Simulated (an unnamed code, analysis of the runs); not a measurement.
# Scatterers in a linear Bi chain, part 5 of 5

Aim: how strongly do single defects scatter electrons in this chain?

unnamed code; DFT PBE, plane waves, PAW; relaxation of a chain's period (the session's first sound run).

So far, conductance of the junction (G₀): step 5 (transmission, 13 atoms, spin none, defect F placed at the …) 1.84.

## (8) The open system, 12 atoms, spin collinear, defect one Bi replaced by V (continued)

Level of this step: DFT PBE, plane waves, PAW; transmission of a junction in a chain (unnamed code).

Projected DOS an atom over height of the atomic layer and energy from the Fermi level. Layers: Bi Bi Bi Bi Bi Bi V Bi Bi Bi Bi Bi (hydrogen named only where alone); broadened by a Gaussian of 0.15 eV, since few k-points sample the long cell.

Values in states/eV, 22 rows by 12 columns, each cell a mean:
```
0.51 0.99 1.32 1.34 0.92 1.02 1.06 1.02 0.92 1.34 1.32 0.99
0.51 1.02 1.25 1.49 1.07 0.92 0.83 0.92 1.07 1.49 1.25 1.02
1.00 0.90 0.60 1.21 1.57 0.96 0.80 0.96 1.57 1.21 0.60 0.90
0.76 0.90 0.74 0.91 1.63 1.07 0.73 1.07 1.63 0.91 0.74 0.90
0.93 0.65 0.90 0.79 1.13 1.08 0.71 1.08 1.13 0.79 0.90 0.65
1.12 0.68 0.85 1.06 0.71 0.96 2.41 0.96 0.71 1.06 0.85 0.68
0.63 1.32 0.46 1.60 0.46 0.87 3.99 0.87 0.46 1.60 0.46 1.32
0.87 1.47 0.62 1.89 0.81 0.88 6.24 0.88 0.81 1.89 0.62 1.47
1.69 0.62 1.10 1.56 0.65 0.84 2.97 0.84 0.65 1.56 1.10 0.62
1.64 0.74 1.57 1.24 0.87 1.46 0.66 1.46 0.87 1.24 1.57 0.74
1.06 1.61 2.09 1.18 2.60 2.76 0.62 2.76 2.60 1.18 2.09 1.61
2.30 2.53 2.65 1.83 2.86 2.63 1.04 2.63 2.86 1.83 2.65 2.53
1.49 1.54 1.43 0.82 0.92 0.97 0.56 0.97 0.92 0.82 1.43 1.54
0.16 0.20 0.22 0.13 0.10 0.16 0.11 0.16 0.10 0.13 0.22 0.20
0.16 0.12 0.06 0.08 0.22 0.26 0.06 0.26 0.22 0.08 0.06 0.12
0.33 0.25 0.12 0.15 0.42 0.52 0.18 0.52 0.42 0.15 0.12 0.25
0.22 0.19 0.13 0.14 0.29 0.36 0.19 0.36 0.29 0.14 0.13 0.19
0.12 0.15 0.24 0.35 0.43 0.42 0.19 0.42 0.43 0.35 0.24 0.15
0.13 0.17 0.25 0.37 0.44 0.44 0.26 0.44 0.44 0.37 0.25 0.17
0.49 0.47 0.41 0.38 0.31 0.28 0.18 0.28 0.31 0.38 0.41 0.47
0.48 0.46 0.38 0.33 0.22 0.18 0.11 0.18 0.22 0.33 0.38 0.46
0.07 0.06 0.05 0.04 0.03 0.03 0.02 0.03 0.03 0.04 0.05 0.06
```
Columns: height of the atomic layer (Å) from 0 to 31.5 (not evenly spaced); rows upwards: energy from the Fermi level (eV) from -3.98 to 1.47.

The conductance is 0.987 G₀, with 3 spin-up and 3 spin-down channels open in the lead. The lead's Hamiltonian steps by 160.2 meV, which the program calls too much for a lead. The largest term of the program's error estimate is 68 %.

## (9) Landauer integrals, 12 atoms

This step: Landauer integrals over the computed T(E), interpolated linearly between its energies (analysis of the runs above).

Numbers from this step:

| Property | Result |
| --- | --- |
| conductance at 300 K, interpolated from T(E) | 0.9870 G₀ |
| thermopower at 300 K | -15.23 μV/K |
| Lorenz number over L0 | 0.9901 |
| spin polarisation of the transmission | 82.62 % |

T(E) held rigid; rough near sharp steps of T(E). The conductance at 300 K by shift of the leads' level:

```csv
shift of the leads' level (eV),conductance at 300 K (G₀)
-1.6,0.352
-1.4,1.06
-1.2,1.04
-1.0,0.469
-0.8,0.361
-0.6,0.661
-0.4,0.976
-0.2,0.698
0.0,0.987
0.2,1.28
0.4,1.38
0.6,1.51
0.8,1.34
1.0,1.12
1.2,1.26
1.4,1.53
1.6,1.21
```

T(E) held rigid; rough near sharp steps of T(E). The thermopower at 300 K by shift of the leads' level:

shift of the leads' level (eV), thermopower at 300 K (μV/K) and a bar from the least value:
```
    -1.65        5.0 #####################
    -1.55      -22.0 ############
    -1.45      -58.9 
    -1.40      -25.8 ###########
    -1.30        2.9 ####################
    -1.20       16.4 ########################
    -1.10       33.5 ##############################
    -1.05       32.0 #############################
    -0.95       16.9 #########################
    -0.85        2.9 ####################
    -0.75      -11.8 ###############
    -0.65      -34.3 ########
    -0.60      -41.2 ######
    -0.50      -15.2 ##############
    -0.40       20.4 ##########################
    -0.30       13.2 #######################
    -0.20       -3.8 ##################
    -0.15       -9.9 ################
    -0.05      -15.7 ##############
     0.05      -12.8 ###############
     0.15       -6.1 #################
     0.20       -3.7 ##################
     0.30       -2.3 ##################
     0.40       -3.4 ##################
     0.50       -3.7 ##################
     0.60       -0.8 ###################
     0.65        1.7 ####################
     0.75        6.5 #####################
     0.85        8.2 ######################
     0.95        5.5 #####################
     1.05       -0.5 ###################
     1.10       -4.3 ##################
     1.20      -11.7 ###############
     1.30       -9.7 ################
     1.40        7.7 ######################
     1.45       13.4 #######################
     1.55        4.4 #####################
     1.65       -9.9 ################
```

The two levels move by half the bias each and T(E) is held rigid. Table of current from the zero-bias T(E) by bias:

| bias (V) | current from the zero-bias T(E) (μA) |
| --- | --- |
| 0.000 | 0 |
| 0.100 | 7.65 |
| 0.200 | 15.3 |
| 0.300 | 22.9 |
| 0.400 | 30.6 |
| 0.500 | 38.3 |
| 0.600 | 46.2 |
| 0.700 | 54.4 |
| 0.800 | 63.1 |
| 0.900 | 72.6 |
| 1.000 | 82.4 |
| 1.100 | 91.9 |
| 1.200 | 101 |
| 1.300 | 109 |
| 1.400 | 116 |
| 1.500 | 123 |
| 1.600 | 130 |
| 1.700 | 137 |
| 1.800 | 143 |
| 1.900 | 149 |
| 2.000 | 155 |

The thermopower is -15.2 μV/K. The Lorenz ratio is 0.99, where the Wiedemann-Franz law gives 1. Moving the level by up to 0.1 eV either way gives -16 to -9.4 μV/K.

## (10) What came out

```json
{"conductance of the perfect wire": "3.00 G₀", "conductance, F placed at the side, top site": "1.84 G₀", "thermopower, F placed at the side, top site": "4.83 μV/K", "conductance, one Bi replaced by V": "0.987 G₀ (one error term of 68 %, so a rough value at best)", "thermopower, one Bi replaced by V": "-15.2 μV/K (rough, as the conductance is)", "spin polarisation of T at the Fermi level, one Bi replaced by V": "82.6 %"}
```

What this shows: The lowest conductance comes with one Bi replaced by V (0.987 G₀) and the highest with F placed at the side, top site (1.84 G₀). With F placed at the side, top site, 61 % of the conductance of that run's own lead (3.00 G₀) is left. With one Bi replaced by V, 33 % of the conductance of that run's own lead (3.00 G₀) is left. Transport is coherent and elastic here: the atoms are frozen, so scattering by vibrations plays no part. With F placed at the side, top site several atoms of the wire itself moved far in the relaxation, so the changed stretch between the held leads may scatter as well as the defect. Adsorbates are named by the site where they were placed; the distances after each relaxation show where they ended. The free region is short: held atoms still bear up to 1.1 eV/Å after a relaxation. Spin-orbit coupling is left out, which matters for the bands of heavy atoms. No search over magnetic orders was made; another may lie lower. In 2 runs the program finds the step of the lead's Hamiltonian too large, so longer leads may change the transmission. One term of the program's error estimate for a conductance, of a junction or of the perfect wire, reaches 68 % in this session. A cell with an odd number of electrons ran without spin; a level of the scatterer near the Fermi level could split if spin were allowed. The program marked the mesh across the current as unconverged: one point across may be too few, as where atoms come near their images or a face has no vacuum. The lead's cell of one atom keeps the chain straight and evenly spaced; a zigzag or dimerised form may lie lower.

Wall times in the study that this comes from, which may hold more runs than are used here (unnamed code, cutoff 420 eV), all on 4 threads of Intel Xeon Platinum 8375C at 2.90GHz (Ice Lake), shared host:

| run | level | formula | atoms | k-mesh | wall time |
| --- | --- | --- | --- | --- | --- |
| cell relaxation | PBE, spin-polarised | Bi | 1 | 1×1×30 | 5.5 s |
| SCF and transmission | PBE | Bi | 1 | 1×1×29 | 7.7 s |
| relaxation of atoms | PBE | Bi12F | 13 | 1×1×2 | 81 s |
| SCF, transmission and DOS | PBE | Bi12F | 13 | 1×1×4 | 45 s |
| relaxation of atoms | PBE, spin-polarised | VBi11 | 12 | 1×1×2 | 70 s |
| SCF, transmission and DOS | PBE, spin-polarised | VBi11 | 12 | 1×1×4 | 4.4 min |

[Logs are printed without paths, hosts, clocks, repeated set-up lines and the standing remarks that a program may print on its own settings, such as how far it seeks lower states.]

[Hosts, paths, dates, database ids (printed as entryN), source tags and the programs' standing remarks are cut or masked in the printed files.]
